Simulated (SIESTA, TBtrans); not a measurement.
**Green-function transport: 9 atomic layers of ZnS(001), S-terminated, between Fe(100) leads (relaxed at zero bias, lead layers held)**

A study of how the conductance of 9 atomic layers of ZnS(001), S-terminated, between Fe(100) leads (relaxed at zero bias, lead layers held) changes with the level of theory. The current runs along the third cell vector; the first and last atoms are layers of the leads.

Main program and level: SIESTA 5.4.2 and TBtrans 5.4.2; PBE, numerical atomic orbitals (DZP), PseudoDojo norm-conserving files converted to PSML; other levels are named step by step, in the first sound run; inputs show where later runs differ.

## (1) The structure

The cell holds 43 atoms: 34 Fe, 5 S and 4 Zn. Cell: a = 4.002 Å, b = 4.002 Å, c = 35.989 Å, α = 90.0°, β = 90.0°, γ = 90.0°. Regions: left electrode layer, 12 atoms (12 Fe); scattering region, 19 atoms (10 Fe, 5 S and 4 Zn); right electrode layer, 12 atoms (12 Fe). The structure's axis is c.

## (2) Relaxation with the leads held

The cell was put together by a script, and a conductance hangs on how the channel binds, so the channel relaxes first, in a cell of fixed length. The input lists the atoms that are held; the electrode layers are among them, since they must match the electrode run.

RELAX.fdf reads:

```
SystemLabel RELAX
NumberOfAtoms 43
NumberOfSpecies 3
%block ChemicalSpeciesLabel
  1 26 Fe
  2 16 S
  3 30 Zn
%endblock ChemicalSpeciesLabel
LatticeConstant 1.0 Ang
%block LatticeVectors
  4.002224 0.000000 0.000000
  0.000000 4.002224 0.000000
  0.000000 0.000000 35.989048
%endblock LatticeVectors
AtomicCoordinatesFormat Ang
%block AtomicCoordinatesAndAtomicSpecies
  0.000000 0.000000 0.707500 1
  2.001112 2.001112 0.707500 1
  2.001112 0.000000 2.122500 1
  0.000000 2.001112 2.122500 1
  0.000000 0.000000 3.537500 1
  2.001112 2.001112 3.537500 1
  2.001112 0.000000 4.952500 1
  0.000000 2.001112 4.952500 1
  0.000000 0.000000 6.367500 1
  2.001112 2.001112 6.367500 1
  2.001112 0.000000 7.782500 1
  0.000000 2.001112 7.782500 1
  0.000000 0.000000 9.197500 1
  2.001112 2.001112 9.197500 1
  2.001112 0.000000 10.612500 1
  0.000000 2.001112 10.612500 1
  0.000000 0.000000 12.026024 2
  2.001112 0.000000 13.341274 3
  2.001112 2.001112 14.656524 2
  0.000000 2.001112 15.971774 3
  0.000000 0.000000 17.287024 2
  2.001112 0.000000 18.602274 3
  2.001112 2.001112 19.917524 2
  0.000000 2.001112 21.232774 3
  0.000000 0.000000 22.548024 2
  2.001112 0.000000 23.961548 1
  0.000000 2.001112 23.961548 1
  0.000000 0.000000 25.376548 1
  2.001112 2.001112 25.376548 1
  2.001112 0.000000 26.791548 1
  0.000000 2.001112 26.791548 1
  0.000000 0.000000 28.206548 1
  2.001112 2.001112 28.206548 1
  2.001112 0.000000 29.621548 1
  0.000000 2.001112 29.621548 1
  0.000000 0.000000 31.036548 1
  2.001112 2.001112 31.036548 1
  2.001112 0.000000 32.451548 1
  0.000000 2.001112 32.451548 1
  0.000000 0.000000 33.866548 1
  2.001112 2.001112 33.866548 1
  2.001112 0.000000 35.281548 1
  0.000000 2.001112 35.281548 1
%endblock AtomicCoordinatesAndAtomicSpecies
%block DM.InitSpin
  1 2.50
  2 2.50
  3 2.50
  4 2.50
  5 2.50
  6 2.50
  7 2.50
  8 2.50
  9 2.50
  10 2.50
  11 2.50
  12 2.50
  13 2.50
  14 2.50
  15 2.50
  16 2.50
  26 2.50
  27 2.50
  28 2.50
  29 2.50
  30 2.50
  31 2.50
  32 2.50
  33 2.50
  34 2.50
  35 2.50
  36 2.50
  37 2.50
  38 2.50
  39 2.50
  40 2.50
  41 2.50
  42 2.50
  43 2.50
%endblock DM.InitSpin
XC.Functional GGA
XC.Authors PBE
PAO.BasisSize DZP
PAO.EnergyShift 0.01 Ry
PAO.SplitNorm 0.15
Mesh.Cutoff 200 Ry
ElectronicTemperature 1200 K
Spin polarized
MaxSCFIterations 100
SCF.MustConverge false
SCF.DM.Tolerance 0.001
SCF.H.Tolerance 0.01 eV
SCF.Mixer.Method Pulay
SCF.Mixer.Weight 0.1
SCF.Mixer.History 8
WriteMullikenPop 1
%block kgrid.MonkhorstPack
  3 0 0 0.0
  0 3 0 0.0
  0 0 1 0.0
%endblock kgrid.MonkhorstPack
MD.TypeOfRun Broyden
MD.Steps 14
MD.MaxForceTol 0.1 eV/Ang
MD.MaxDispl 0.15 Ang
Geometry.Must.Converge false
WriteForces true
WriteMDXmol true
%block Geometry.Constraints
  atom [1 -- 12]
  atom [32 -- 43]
%endblock Geometry.Constraints
```

Command:

```console
$ OMP_NUM_THREADS=1 mpirun -n 4 siesta RELAX.fdf > relax.out
```

Output:

```text
[set-up: chosen lines alone; mixer, timer, moment and ruler lines and repeats of a warning are left out throughout]
                           *  WELCOME TO SIESTA  *
reinit: Reading from file RELAX.fdf
reinit: System Label: RELAX
Semicore shell(s) with  8 electrons included in the valence for Fe
Semicore shell(s) with  8 electrons included in the valence for Zn
%block PAO.Basis                 # Define Basis set
# WARNING: This information might be incomplete!
Fe                    5                    # Species label, number of l-shells
 n=3   0   1                         # n, l, Nzeta
   2.379
   1.000
 n=4   0   2                         # n, l, Nzeta
   6.575      4.796
   1.000      1.000
 n=3   1   1                         # n, l, Nzeta
   2.635
   1.000
 n=4   1   1                         # n, l, Nzeta
   6.575
   1.000
 n=3   2   2                         # n, l, Nzeta
   4.098      2.575
   1.000      1.000
S                     2                    # Species label, number of l-shells
 n=3   0   2                         # n, l, Nzeta
   4.449      3.085
   1.000      1.000
 n=3   1   2 P   1                   # n, l, Nzeta, Polarization, NzetaPol
   5.501      3.851
   1.000      1.000
Zn                    5                    # Species label, number of l-shells
 n=3   0   1                         # n, l, Nzeta
   2.063
   1.000
 n=4   0   2                         # n, l, Nzeta
   5.524      3.917
   1.000      1.000
 n=3   1   1                         # n, l, Nzeta
   2.281
   1.000
 n=4   1   1                         # n, l, Nzeta
   5.524
   1.000
 n=3   2   2                         # n, l, Nzeta
   3.525      2.132
   1.000      1.000
%endblock PAO.Basis
siesta: System type = bulk
initatomlists: Number of atoms, orbitals, and projectors:     43   787   774
redata: Spin configuration                          = collinear
redata: Mesh Cutoff                                 =   200.0000 Ry
redata: Max. number of SCF Iter                     =      100
Total number of electrons:   654.000000
siesta: k-grid: Number of k-points = 5
  [ 1 -- 12 ]
  [ 32 -- 43 ]
                        Begin Broyden opt. move =      0
Attempting to read DM from file... Failed...
InitMesh: MESH = 36 x 36 x 320 = 414720
InitMesh: Mesh cutoff (required, used) =   200.000   218.505 Ry
[...]
iscf     Eharris(eV)        E_KS(eV)     FreeEng(eV)     dDmax    Ef(eV) dHmax(eV)
   scf:    1   -96302.415707  -125591.336819  -125593.521260  0.670680 -1.250592909.204163
   scf:    2  3240486.160426   914459.396476   914458.931754166.915475  4.703545**********
   scf:    3  -116398.460161   -81801.640230   -81803.020613164.753306  2.156976**********
   scf:    4    19793.541700   -86364.000787   -86365.694145  3.856142 -0.174649**********
   scf:    5  -154076.698452  -133309.373654  -133311.325536  1.078893 -1.246861491.443849
   scf:    6  -125827.512501  -137548.742061  -137550.735723  2.466039 -2.201857302.608277
   scf:    7  -117124.588533  -131015.022953  -131016.648640  0.491699 -2.345533673.807442
   scf:    8  -137911.367386  -137545.793036  -137547.194614  0.597074 -2.904318327.342434
   scf:    9  -140203.075077  -139037.111386  -139038.369058  0.214667 -2.883426212.323339
   scf:   10  -135841.592942  -139341.882687  -139343.215291  0.578042 -2.804534203.409221
   scf:   11  -140172.300246  -140163.662420  -140164.866022  0.327477 -3.215748 13.912762
   scf:   12  -140170.802770  -140170.121396  -140171.353756  0.062627 -3.310359  9.888611
[... 126 or more further cycles, with the geometry moves between them ...]
   scf:    9  -140176.259037  -140176.249901  -140177.411709  0.002977 -3.614980  0.496676
   scf:   10  -140176.249401  -140176.250162  -140177.412296  0.000860 -3.613747  0.576612
   scf:   11  -140176.255471  -140176.255022  -140177.417171  0.002186 -3.608035  0.087416
   scf:   12  -140176.255120  -140176.255217  -140177.417404  0.000608 -3.608056  0.031077
   scf:   13  -140176.254878  -140176.255192  -140177.417266  0.000465 -3.608191  0.070620
   scf:   14  -140176.255100  -140176.255250  -140177.417420  0.000313 -3.608072  0.031682
   scf:   15  -140176.255276  -140176.255279  -140177.417428  0.000072 -3.608088  0.022269
   scf:   16  -140176.255290  -140176.255294  -140177.417440  0.000135 -3.608079  0.011034
   scf:   17  -140176.255267  -140176.255285  -140177.417445  0.000084 -3.608056  0.014904
   scf:   18  -140176.255325  -140176.255307  -140177.417452  0.000148 -3.608046  0.015490
   scf:   19  -140176.255309  -140176.255315  -140177.417463  0.000304 -3.608019  0.023274
   scf:   20  -140176.255308  -140176.255317  -140177.417466  0.000141 -3.608044  0.009427
SCF Convergence by DM+H criterion
max |DM_out - DM_in|         :     0.0001414582
max |H_out - H_in|      (eV) :     0.0094272309
SCF cycle converged after 20 iterations
[...]
siesta: E_KS(eV) =          -140176.2553
[...]
Max    0.091612    constrained
[...]
[... cut ...]
[...]
outcoor: Relaxed atomic coordinates (Ang):
[...]
siesta: Final energy (eV):
siesta:  Band Struct. =  -23232.704159
siesta:       Kinetic =   63964.599839
siesta:       Hartree =  222985.850282
siesta:         Edftu =       0.000000
siesta:       Eso     =       0.000000
siesta:    Ext. field =       0.000000
siesta:         Exch. =  -18286.003200
siesta:         Corr. =   -1058.615043
siesta:     Bulk bias =       0.000000
siesta:   Exch.-corr. =  -19344.618243
siesta:  Ion-electron = -513463.506618
siesta:       Ion-ion =  105681.419424
siesta:       Ekinion =       0.000000
siesta: D3 dispersion =       0.000000
siesta:         Total = -140176.255317
siesta:         Fermi =      -3.608044
[...]
WARNING: BASIS_ENTHALPY and BASIS_HARRIS_ENTHALPY files are deprecated. They will be removed in future releases.
[...]
Job completed
Job completed
```

Elapsed: 26 min, on 4 MPI ranks of Intel Xeon Platinum 8259CL at 2.50GHz (Skylake/Cascade Lake), shared host; peak memory 1.2 GiB.

Relaxation path:

| step | energy less that of the first step (eV) |
| --- | --- |
| 1 | 0.0000 |
| 2 | -0.0415 |
| 3 | -0.1177 |
| 4 | -0.1195 |
| 5 | -0.1255 |

The atoms that moved most (Å):

| atom | dx | dy | dz | length |
| --- | --- | --- | --- | --- |
| S17 | 0.000 | 0.000 | -0.067 | 0.067 |
| S25 | 0.000 | 0.000 | 0.065 | 0.065 |
| Fe26 | 0.000 | 0.000 | -0.063 | 0.063 |
| Zn18 | 0.000 | 0.000 | 0.059 | 0.059 |
| Zn24 | 0.000 | 0.000 | -0.053 | 0.053 |
| Fe16 | 0.000 | 0.000 | 0.052 | 0.052 |
| S23 | 0.000 | 0.000 | -0.019 | 0.019 |
| S19 | 0.000 | 0.000 | 0.018 | 0.018 |

This step gave:

```yaml
free_energy: -140177.4175 eV
fermi_energy: -3.608 eV
orbitals: 787
largest_force_component_on_a_free_atom: 0.09161 eV/Å
geometry_steps: 6
```

Mulliken moment by element, in μB:

| element | atoms | mean | spread (r.m.s.) | least | largest |
| --- | --- | --- | --- | --- | --- |
| Fe | 34 | 2.30 | 0.13 | 2.21 | 2.67 |
| S | 5 | 0.02 | 0.03 | 0.00 | 0.06 |
| Zn | 4 | 0.00 | 0.00 | 0.00 | 0.00 |

The atoms farthest from the mean of their element:

| atom | x, y, z (Å) | Mulliken moment (μB) |
| --- | --- | --- |
| Fe26 | 2.00, 0.00, 23.90 | 2.67 |
| Fe16 | 0.00, 2.00, 10.66 | 2.66 |
| Fe15 | 2.00, 0.00, 10.61 | 2.51 |
| Fe27 | 0.00, 2.00, 23.98 | 2.51 |
| Fe29 | 2.00, 2.00, 25.39 | 2.46 |
| Fe14 | 2.00, 2.00, 9.19 | 2.45 |
| Fe28 | 0.00, 0.00, 25.39 | 2.39 |
| Fe8 | 0.00, 2.00, 4.95 | 2.21 |

The path lists 5 of the run's 6 geometries; the energy of the last one is missing from the table. From the first geometry to the last the energy changes by -0.131 eV.

## (3) Bulk run of the lead

This step: PBE, numerical atomic orbitals (DZP), PseudoDojo norm-conserving files converted to PSML; periodic bulk run (SIESTA 5.4.2).

System of this step: principal layer of the lead. The cell holds 12 atoms: 12 Fe. Its edges and angles: a = 4.002 Å, b = 4.002 Å, c = 8.490 Å, α = 90.0°, β = 90.0°, γ = 90.0°. The structure's axis is c.

First the electrode alone: a periodic run of one principal layer, saved for the self-energies. Its Fermi level is the reference for all that follows.

ELEC.fdf reads:

```
SystemLabel ELEC
NumberOfAtoms 12
NumberOfSpecies 3
%block ChemicalSpeciesLabel
  1 26 Fe
  2 16 S
  3 30 Zn
%endblock ChemicalSpeciesLabel
LatticeConstant 1.0 Ang
%block LatticeVectors
  4.002224 0.000000 0.000000
  0.000000 4.002224 0.000000
  0.000000 0.000000 8.490000
%endblock LatticeVectors
AtomicCoordinatesFormat Ang
%block AtomicCoordinatesAndAtomicSpecies
  0.000000 0.000000 0.707500 1
  2.001112 2.001112 0.707500 1
  2.001112 0.000000 2.122500 1
  0.000000 2.001112 2.122500 1
  0.000000 0.000000 3.537500 1
  2.001112 2.001112 3.537500 1
  2.001112 0.000000 4.952500 1
  0.000000 2.001112 4.952500 1
  0.000000 0.000000 6.367500 1
  2.001112 2.001112 6.367500 1
  2.001112 0.000000 7.782500 1
  0.000000 2.001112 7.782500 1
%endblock AtomicCoordinatesAndAtomicSpecies
%block DM.InitSpin
  1 2.50
  2 2.50
  3 2.50
  4 2.50
  5 2.50
  6 2.50
  7 2.50
  8 2.50
  9 2.50
  10 2.50
  11 2.50
  12 2.50
%endblock DM.InitSpin
XC.Functional GGA
XC.Authors PBE
PAO.BasisSize DZP
PAO.EnergyShift 0.01 Ry
PAO.SplitNorm 0.15
Mesh.Cutoff 300 Ry
ElectronicTemperature 300 K
Spin polarized
MaxSCFIterations 200
SCF.MustConverge true
SCF.DM.Tolerance 0.0001
SCF.H.Tolerance 0.001 eV
SCF.Mixer.Method Pulay
SCF.Mixer.Weight 0.05
SCF.Mixer.History 10
WriteMullikenPop 1
%block kgrid.MonkhorstPack
  6 0 0 0.0
  0 6 0 0.0
  0 0 12 0.0
%endblock kgrid.MonkhorstPack
Diag.ParallelOverK true
TS.HS.Save true
TS.DE.Save true
```

Command:

```console
$ OMP_NUM_THREADS=1 mpirun -n 4 siesta ELEC.fdf > periodic.lead.out
```

Output:

```text
[set-up: chosen lines alone; mixer, timer, moment and ruler lines and repeats of a warning are left out throughout]
                           *  WELCOME TO SIESTA  *
reinit: Reading from file ELEC.fdf
reinit: System Label: ELEC
Semicore shell(s) with  8 electrons included in the valence for Fe
Semicore shell(s) with  8 electrons included in the valence for Zn
%block PAO.Basis                 # Define Basis set
# WARNING: This information might be incomplete!
Fe                    5                    # Species label, number of l-shells
 n=3   0   1                         # n, l, Nzeta
   2.379
   1.000
 n=4   0   2                         # n, l, Nzeta
   6.575      4.796
   1.000      1.000
 n=3   1   1                         # n, l, Nzeta
   2.635
   1.000
 n=4   1   1                         # n, l, Nzeta
   6.575
   1.000
 n=3   2   2                         # n, l, Nzeta
   4.098      2.575
   1.000      1.000
S                     2                    # Species label, number of l-shells
 n=3   0   2                         # n, l, Nzeta
   4.449      3.085
   1.000      1.000
 n=3   1   2 P   1                   # n, l, Nzeta, Polarization, NzetaPol
   5.501      3.851
   1.000      1.000
Zn                    5                    # Species label, number of l-shells
 n=3   0   1                         # n, l, Nzeta
   2.063
   1.000
 n=4   0   2                         # n, l, Nzeta
   5.524      3.917
   1.000      1.000
 n=3   1   1                         # n, l, Nzeta
   2.281
   1.000
 n=4   1   1                         # n, l, Nzeta
   5.524
   1.000
 n=3   2   2                         # n, l, Nzeta
   3.525      2.132
   1.000      1.000
%endblock PAO.Basis
siesta: System type = bulk
initatomlists: Number of atoms, orbitals, and projectors:     12   228   216
redata: Spin configuration                          = collinear
redata: Mesh Cutoff                                 =   300.0000 Ry
redata: Max. number of SCF Iter                     =      200
Total number of electrons:   192.000000
siesta: k-grid: Number of k-points = 240
Attempting to read DM from file... Failed...
InitMesh: MESH = 48 x 48 x 90 = 207360
InitMesh: Mesh cutoff (required, used) =   300.000   310.579 Ry
[...]
iscf     Eharris(eV)        E_KS(eV)     FreeEng(eV)     dDmax    Ef(eV) dHmax(eV)
   scf:    1   -40762.544080   -40880.024377   -40880.044631  0.476483 -2.216763 11.382260
   scf:    2   -40898.019531   -40889.247232   -40889.270208  0.043754 -2.578233  9.795123
   scf:    3   -40921.510044   -40915.604596   -40915.634111  0.238028 -4.828814  0.719027
   scf:    4   -40915.301883   -40915.642905   -40915.673282  0.023553 -4.565821  0.839085
   scf:    5   -40916.151917   -40915.890375   -40915.919461  0.038022 -4.657958  0.258410
   scf:    6   -40915.930460   -40915.914715   -40915.943966  0.004598 -4.704179  0.086423
   scf:    7   -40915.912723   -40915.917021   -40915.946483  0.008987 -4.748558  0.094938
   scf:    8   -40915.920448   -40915.919674   -40915.948928  0.001899 -4.727437  0.006087
   scf:    9   -40915.919743   -40915.919717   -40915.948948  0.000380 -4.728414  0.003352
   scf:   10   -40915.919712   -40915.919714   -40915.948948  0.000016 -4.728456  0.003480
   scf:   11   -40915.919715   -40915.919715   -40915.948948  0.000006 -4.728463  0.003480
   scf:   12   -40915.919752   -40915.919735   -40915.948951  0.000126 -4.727093  0.000810
mix: Pulay -- inversion failed, > SVD [rank/size] 6 / 9
   scf:   13   -40915.919733   -40915.919734   -40915.948951  0.000009 -4.727110  0.000733
SCF Convergence by DM+H criterion
max |DM_out - DM_in|         :     0.0000090336
max |H_out - H_in|      (eV) :     0.0007334332
SCF cycle converged after 13 iterations
[...]
siesta: E_KS(eV) =           -40915.9197
[...]
Max    0.000000    constrained
[...]
siesta: Final energy (eV):
siesta:  Band Struct. =   -6998.887471
siesta:       Kinetic =   18810.430166
siesta:       Hartree =    9997.167200
siesta:         Edftu =       0.000000
siesta:       Eso     =       0.000000
siesta:    Ext. field =       0.000000
siesta:         Exch. =   -5493.551745
siesta:         Corr. =    -315.207046
siesta:     Bulk bias =       0.000000
siesta:   Exch.-corr. =   -5808.758791
siesta:  Ion-electron =  -39971.668658
siesta:       Ion-ion =  -23943.089651
siesta:       Ekinion =       0.000000
siesta: D3 dispersion =       0.000000
siesta:         Total =  -40915.919734
siesta:         Fermi =      -4.727110
[...]
WARNING: BASIS_ENTHALPY and BASIS_HARRIS_ENTHALPY files are deprecated. They will be removed in future releases.
[...]
Mulliken Atomic Populations:
Atom #   charge [q] valence [e]      Sz [e]  Species
     1    -0.000000   16.000000    2.223468  Fe
     2    -0.000000   16.000000    2.223468  Fe
     3    -0.000000   16.000000    2.223468  Fe
     4    -0.000000   16.000000    2.223468  Fe
     5    -0.000000   16.000000    2.223468  Fe
     6    -0.000000   16.000000    2.223468  Fe
     7     0.000000   16.000000    2.223468  Fe
     8     0.000000   16.000000    2.223468  Fe
     9     0.000000   16.000000    2.223468  Fe
    10     0.000000   16.000000    2.223468  Fe
    11     0.000000   16.000000    2.223468  Fe
    12     0.000000   16.000000    2.223468  Fe
-------------------------------------------
 Total    -0.000000               26.681613
[...]
Job completed
Job completed
```

The job ended after 1.8 min (4 MPI ranks; peak memory 0.99 GiB).

This step gave:

* free energy: -40915.9490 eV
* Fermi energy: -4.727 eV
* orbitals: 228
* largest coupling past the next principal layer: 0 eV

Mulliken moment by atom:

| atom | Mulliken moment (μB) |
| --- | --- |
| Fe1 | 2.22 |
| Fe2 | 2.22 |
| Fe3 | 2.22 |
| Fe4 | 2.22 |
| Fe5 | 2.22 |
| Fe6 | 2.22 |
| Fe7 | 2.22 |
| Fe8 | 2.22 |
| Fe9 | 2.22 |
| Fe10 | 2.22 |
| Fe11 | 2.22 |
| Fe12 | 2.22 |

SIESTA lists orbital radii in bohr. The longest on the lead's atoms, 6.58 bohr, is 3.48 Å, so two such orbitals overlap up to 6.96 Å; the nearest atoms of layers two apart are 10.11 Å apart. The projectors of the pseudopotentials let the Hamiltonian reach a little farther than the overlap.

The open system couples each principal layer to its neighbours alone. The stored Hamiltonian has no element past the next layer.

(Part 1 of 3 ends here.)

[Logs are printed without paths, hosts, clocks, repeated set-up lines and the standing remarks that a program may print on its own settings, such as how far it seeks lower states.]

[Hosts, paths, dates, database ids (printed as entryN), source tags and the programs' standing remarks are cut or masked in the printed files.]

[The hand estimate by Mott's formula is printed only where it lies within 25 % of the full integral.]
